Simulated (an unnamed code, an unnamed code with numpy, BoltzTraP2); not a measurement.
# NaLiCl2 (invented, CuAu-ordered zincblende type): band edges, effective masses and transport, part 3 of 4

Wanted: the gap, valleys, effective masses and constant-relaxation-time transport of NaLiCl2 (invented, CuAu-ordered zincblende type).

unnamed code; DFT PBE, scalar-relativistic, plane waves, PAW.

So far, gap on the ground-state mesh (eV): step 2 (a first look on a coarse mesh) 5.36; step 3 (rough relaxation) 5.20; step 4 (relaxing the structure) 5.14; step 5 (tighter thresholds) 5.15; step 6 (bands over the whole zone) 5.15. The relaxed cell has a = 4.124, c = 5.974 Å (conventional setting).

## (7) Effective masses

Central differences along 13 directions give the curvature at each extremum. Two step lengths are used, which the caption names.

input.yaml reads:

```yaml
crystal:
  lattice:
    - [4.123931453, 0.0, 0.0]
    - [0.0, 4.123931453, 0.0]
    - [0.0, 0.0, 5.9740480777]
  atoms:
    - { symbol: Li, position: [0.0, 0.0, 0.0] }
    - { symbol: Na, position: [0.5, 0.5, 0.5] }
    - { symbol: Cl, position: [0.0, 0.5, 0.2143288589] }
    - { symbol: Cl, position: [0.5, 0.0, 0.7856711411] }
kpoints:
  mp_grid: { grid: [6, 6, 4] }
hamiltonian:
  xc: pbe
scf:
  occupations: { method: gaussian, width: 0.01 }
  n_extra_bands: 10
output:
  eigenvalues: true
  eigenstates:
    kpoints:
      - [0.0, 0.0, 0.0]
      - [0.005250753, 0.0, 0.0]
      - [0.0, 0.005250753, 0.0]
      - [0.0, 0.0, 0.007606394]
      - [0.003712843, 0.003712843, 0.0]
      - [0.003712843, -0.003712843, 0.0]
      - [0.003712843, 0.0, 0.005378533]
      - [0.003712843, 0.0, -0.005378533]
      [... 98 more points cut here ...]
checkpoint:
  read: start.run
  write: ck
  compress: false
  write_wavefunctions: false
  write_every: 100000
```

Started as:

```sh
$ dft run input.yaml --threads 2 --pin off --max-ram 5120MiB --backend cpu --events-out ev --progress --plain --runs-dir out
```

Numbers of over 12 decimals in the logs are rounded to 6 here.

Output:

```text
[...]
Crystal: 4 atoms, lattice volume = 101.600 Å³
Basis set: ecut = 420 eV, 1939 PW (Γ)
Bands: 23, of which v1, the nominal top of the filled ones, is band 13 counted from 1 (12 counted from 0)
Symmetry: 8 space group operations
[...]
k-points: 30 of 144 (time reversal used)
[...]
SCF iter   2: F=-3857.245089 eV  HF=-3857.245089 eV  |F-HF|=2.60e-9  |Δ(HF+E_count)|=   1.32e-8  Δρ=7.99e-7  dr2=1.91e-10  ethr=3.28e-12  ⟨swp⟩=4.2  Hψ=1931  notcnv=0
SCF 1 converged in 2 iterations: F = -3857.245089 eV  dr2 = 1.91e-10
[...]
SCF converged after 2 iterations
Free energy (F): -3857.245089 eV
[...]
Internal energy: -3857.245089 eV  (E = F + TS)
E sigma→0 (E₀):  -3857.245089 eV
Fermi energy:    1.876396 eV
[...]
--- Band table (eV; the first three rows and the last of 30) ---
  k-point 0: bands = [... 9 lower, -1.3499, -0.7951, -0.6979, -0.6979, 4.4507, 6.0407, 8.5588, 9.8793, ... 6 higher]
  k-point 1: bands = [... 9 lower, -1.3187, -1.0362, -0.7368, -0.7368, 4.9374, 6.2096, 8.7351, 9.3235, ... 6 higher]
  k-point 2: bands = [... 9 lower, -1.2829, -1.2829, -0.7803, -0.7803, 5.6294, 6.3084, 8.4980, 9.2410, ... 6 higher]
  k-point 29: bands = [... 9 lower, -1.6805, -1.3582, -1.3582, -1.3404, 7.1761, 7.1761, 8.6274, 9.4214, ... 6 higher]
```

Elapsed: 9 s, on 2 threads of Arm Neoverse V2, shared host; peak memory 0.37 GiB; 18 s of CPU time.

Numbers from this step:

```yaml
gap: 5.149 eV
least_direct_gap_at_the_extrema: 5.149 eV
```

Principal masses from central differences at 0.008 and 0.03 1/Å; none where several bands meet, where no mass tensor could be fitted or where the gap at the point is too small for a parabola. Band extrema:

```
      band  point  k1  k2  k3  valleys in the zone  degeneracy  E - E_VBM (eV)  direct gap there (eV)  m1 (m_e)  m2 (m_e)  m3 (m_e)  DOS mass of one valley (m_e)  conductivity mass (m_e)  non-parabolicity (1/eV)
conduction      Γ   0   0   0                    1           1           5.149                  5.149     0.487     0.508     0.508                         0.501                    0.501                        -
   valence      Γ   0   0   0                    1           2               0                  5.149         -         -         -                             -                        -                        -
```

Cartesian directions of the cell. Directional masses, by row:

```
      band  point  branch from the edge  offset from the edge (eV)  m along 100 (m_e)  m along 010 (m_e)  m along 001 (m_e)  m along 110 (m_e)  m along 101 (m_e)  m along 011 (m_e)  m along 111 (m_e)
conduction      Γ                     1                          0              0.508              0.508              0.487              0.508              0.497              0.497                0.5
   valence      Γ                     1                          0               27.9               27.9               5.77               4.15               9.57               9.57               4.58
   valence      Γ                     2                          0              0.787              0.787               5.77              0.937                1.4                1.4               1.32
   valence      Γ                     3                     0.0972               14.4               14.4              0.953                 15               1.76               1.76               2.49
```

Band alignment, in eV, zero at the valence-band maximum:

```
              energy (eV)
conduction Γ         5.15
   valence Γ         0.00
   valence Γ         0.00
   valence Γ        -0.10
```

The refined gap is 5.149 eV, within a few meV of the value on the ground-state mesh.

## (8) Transport from the interpolated bands

The bands are interpolated by star functions and summed on a fine mesh. With rigid bands and one relaxation time τ, the Seebeck coefficient is free of τ and the conductivities scale with it.

This step: DFT PBE, scalar-relativistic, plane waves, PAW (unnamed code with numpy post-processing).

Numbers from this step:

* hole density-of-states mass at 300 K: 12.4 m_e, all valleys
* electron density-of-states mass at 300 K: 0.503 m_e, all valleys; rough where light
* gap used: 5.149 eV

Rigid bands, constant relaxation time; rows that the mesh does not resolve are left out; y agrees with x. Transport, by row, the first 40 of 48 rows:

```
T (K)  doping (cm^-3, + holes)  mu - E_VBM (eV)  S x (uV/K)  S z (uV/K)  sigma/tau x (1/(Ω m s))  sigma/tau z (1/(Ω m s))  kappa_e/tau x (W/(m K s))  kappa_e/tau z (W/(m K s))  S² sigma/tau x (W/(m K² s))  S² sigma/tau z (W/(m K² s))  R_H, B along z (cm³/C)  Lorenz number (1e-8 V²/K²)  conductivity mass (m_e)  minority/majority carriers  mean S with tau ~ 1/DOS (uV/K)
  300                 -1.00e21            5.779       -16.3       -15.8                  4.18e19                  4.24e19                    3.04e14                    3.08e14                      1.10e10                      1.06e10                -0.00624                        2.42                    0.671                    9.00e-98                            -5.2
  300                 -3.00e20            5.452       -35.3       -34.7                  1.45e19                  1.51e19                    1.04e14                    1.08e14                      1.81e10                      1.82e10                 -0.0208                        2.38                    0.574                    9.20e-92                           -19.3
  300                 -1.00e20            5.297       -69.3       -69.1                  5.16e18                  5.39e18                    3.50e13                    3.65e13                      2.48e10                      2.58e10                 -0.0624                        2.26                    0.538                    1.10e-88                           -44.4
  300                 -3.00e19            5.208      -133.9      -134.4                  1.60e18                  1.67e18                    9.88e12                    1.03e13                      2.87e10                      3.02e10                  -0.208                        2.05                     0.52                    1.20e-86                             -98
  300                 -1.00e19            5.161      -213.6      -213.8                  5.41e17                  5.63e17                    3.13e12                    3.27e12                      2.47e10                      2.58e10                  -0.624                        1.93                    0.514                    2.10e-85                          -171.3
  300                 -3.00e18            5.123      -311.5      -311.6                  1.63e17                  1.70e17                    9.15e11                    9.56e11                      1.58e10                      1.65e10                   -2.08                        1.87                    0.512                    3.10e-84                          -265.8
  300                 -1.00e18            5.093      -404.4      -404.6                  5.44e16                  5.67e16                    3.02e11                    3.16e11                       8.90e9                       9.28e9                   -6.24                        1.85                    0.511                    3.00e-83                          -357.7
  300                 -1.00e17            5.032        -602      -602.2                  5.44e15                  5.67e15                    3.01e10                    3.14e10                       1.97e9                       2.06e9                   -62.4                        1.85                    0.511                    3.10e-81                          -554.7
  300                  1.00e17           0.2403        1012       981.7                  5.13e14                  2.10e14                     2.57e9                     8.64e8                       5.25e8                       2.02e8                    44.2                        1.62                     6.84                    3.10e-81                           937.5
  300                  1.00e18           0.1808       813.1       783.3                  5.13e15                  2.10e15                    2.57e10                     8.64e9                       3.39e9                       1.29e9                    4.42                        1.62                     6.84                    3.10e-83                           739.1
  300                  3.00e18           0.1524       718.5       688.7                  1.54e16                  6.28e15                    7.70e10                    2.59e10                       7.95e9                       2.98e9                    1.47                        1.62                     6.84                    3.50e-84                           644.4
  300                  1.00e19           0.1212       614.8         585                  5.13e16                  2.09e16                    2.57e11                    8.63e10                      1.94e10                       7.16e9                   0.441                        1.62                     6.85                    3.10e-85                           540.8
  300                  3.00e19           0.0927       520.4       490.5                  1.54e17                  6.26e16                    7.69e11                    2.59e11                      4.16e10                      1.51e10                   0.147                        1.62                     6.86                    3.50e-86                           446.5
  300                  1.00e20           0.0611       417.6       387.6                  5.09e17                  2.07e17                    2.55e12                    8.59e11                      8.88e10                      3.10e10                  0.0434                        1.62                      6.9                    3.10e-87                             344
  300                  3.00e20           0.0314       325.3         295                  1.50e18                  6.02e17                    7.57e12                    2.55e12                      1.59e11                      5.24e10                   0.014                        1.63                     7.02                    3.20e-88                             253
  300                  1.00e21          -0.0039       229.2         198                  4.79e18                  1.83e18                    2.43e13                    8.23e12                      2.51e11                      7.17e10                 0.00369                        1.66                     7.41                    2.50e-89                           162.1
  600                 -1.00e21            5.774       -32.8       -31.4                  4.15e19                  4.20e19                    5.92e14                    5.94e14                      4.46e10                      4.13e10                -0.00625                        2.37                    0.677                    1.10e-48                           -11.3
  600                 -3.00e20            5.445       -68.9       -67.9                  1.44e19                  1.49e19                    1.94e14                    2.00e14                      6.82e10                      6.88e10                 -0.0208                        2.24                     0.58                    2.20e-45                             -40
  600                 -1.00e20            5.282      -125.8      -125.3                  5.07e18                  5.29e18                    6.30e13                    6.53e13                      8.02e10                      8.30e10                 -0.0625                        2.06                    0.548                    1.50e-43                           -87.9
  600                 -3.00e19            5.176        -211      -210.9                  1.56e18                  1.63e18                    1.81e13                    1.87e13                      6.95e10                      7.24e10                  -0.208                        1.92                    0.534                    3.90e-42                          -166.4
  600                 -1.00e19            5.106      -299.6      -299.6                  5.24e17                  5.47e17                    5.89e12                    6.12e12                      4.71e10                      4.91e10                  -0.625                        1.87                     0.53                    4.60e-41                          -252.2
  600                 -3.00e18            5.039      -401.2      -401.2                  1.58e17                  1.65e17                    1.75e12                    1.82e12                      2.54e10                      2.65e10                   -2.08                        1.85                    0.528                    5.60e-40                          -352.6
  600                 -1.00e18            4.981      -495.2      -495.2                  5.27e16                  5.49e16                    5.83e11                    6.05e11                      1.29e10                      1.35e10                   -6.25                        1.84                    0.528                    5.20e-39                          -446.3
  600                 -1.00e17            4.861      -693.3      -693.3                  5.27e15                  5.49e15                    5.82e10                    6.04e10                       2.53e9                       2.64e9                   -62.5                        1.84                    0.527                    5.20e-37                          -644.3
  600                  1.00e17           0.5419        1094        1084                  3.98e14                  1.35e14                     3.22e9                     1.42e9                       4.77e8                       1.58e8                    28.9                        1.41                     9.08                    5.20e-37                            1067
  600                  1.00e18           0.4228       895.6       886.1                  3.98e15                  1.35e15                    3.22e10                    1.42e10                       3.19e9                       1.06e9                    2.89                        1.41                     9.08                    5.20e-39                           868.3
  600                  3.00e18            0.366       800.9       791.4                  1.19e16                  4.04e15                    9.66e10                    4.27e10                       7.66e9                       2.53e9                   0.964                        1.41                     9.08                    5.80e-40                           773.7
  600                  1.00e19           0.3037       697.2       687.7                  3.98e16                  1.35e16                    3.22e11                    1.42e11                      1.94e10                       6.36e9                   0.289                        1.41                     9.08                    5.20e-41                             670
  600                  3.00e19           0.2468       602.6       593.1                  1.19e17                  4.03e16                    9.66e11                    4.27e11                      4.33e10                      1.42e10                  0.0962                        1.41                     9.09                    5.80e-42                           575.5
  600                  1.00e20           0.1842         499       489.7                  3.97e17                  1.34e17                    3.22e12                    1.42e12                      9.89e10                      3.21e10                  0.0287                        1.41                     9.11                    5.20e-43                           472.4
  600                  3.00e20           0.1266       404.7         396                  1.19e18                  3.98e17                    9.64e12                    4.27e12                      1.94e11                      6.24e10                 0.00941                        1.42                     9.16                    5.70e-44                           379.5
  600                  1.00e21           0.0612       302.3       295.5                  3.89e18                  1.29e18                    3.20e13                    1.42e13                      3.55e11                      1.12e11                 0.00267                        1.44                     9.33                    4.80e-45                           281.6
  900                 -1.00e21            5.766       -49.3       -46.3                  4.10e19                  4.13e19                    8.56e14                    8.37e14                      9.97e10                      8.85e10                -0.00627                         2.3                    0.685                    3.30e-32                           -18.1
  900                 -3.00e20            5.431         -99       -97.6                  1.42e19                  1.46e19                    2.71e14                    2.77e14                      1.39e11                      1.39e11                 -0.0209                        2.12                    0.591                    8.10e-30                             -61
  900                 -1.00e20            5.256      -168.4      -167.5                  4.96e18                  5.16e18                    8.79e13                    9.03e13                      1.41e11                      1.45e11                 -0.0626                        1.96                    0.561                    2.30e-28                          -123.8
  900                 -3.00e19            5.127      -261.1      -260.4                  1.52e18                  1.58e18                    2.57e13                    2.64e13                      1.04e11                      1.07e11                  -0.209                        1.87                    0.549                    4.10e-27                          -212.4
  900                 -1.00e19            5.031      -352.4      -351.8                  5.09e17                  5.31e17                    8.47e12                    8.72e12                      6.32e10                      6.56e10                  -0.626                        1.84                    0.546                    4.20e-26                          -302.1
  900                 -3.00e18            4.934      -454.9      -454.3                  1.53e17                  1.60e17                    2.53e12                    2.61e12                      3.17e10                      3.29e10                   -2.09                        1.83                    0.544                    4.90e-25                            -404
  900                 -1.00e18            4.848      -549.2      -548.6                  5.11e16                  5.32e16                    8.43e11                    8.68e11                      1.54e10                      1.60e10                   -6.26                        1.83                    0.544                    4.50e-24                          -498.2
  900                 -1.00e17            4.668      -747.5      -746.9                  5.11e15                  5.32e15                    8.43e10                    8.68e10                       2.85e9                       2.97e9                   -62.6                        1.82                    0.544                    4.50e-22                          -696.4
```

Mean of the diagonal. Seebeck coefficient against p-type doping:

```
p-type doping (cm^-3)  300 K (μV/K)  600 K (μV/K)  900 K (μV/K)
               1.0e17          1002          1091          1133
               1.0e18           803           892           935
               3.0e18           709           798           840
               1.0e19           605           694           736
               3.0e19           510           599           642
               1.0e20           408           496           538
               3.0e20           315           402           444
               1.0e21           219           300           341
```

(Continued in part 4 of 4.)

[Launcher and loader lines and one remark on files are left out of these logs.]

[Logs are printed without paths, hosts, clocks, repeated set-up lines and the standing remarks that a program may print on its own settings, such as how far it seeks lower states.]

[Hosts, paths, dates, database ids (printed as entryN), source tags and the programs' standing remarks are cut or masked in the printed files.]
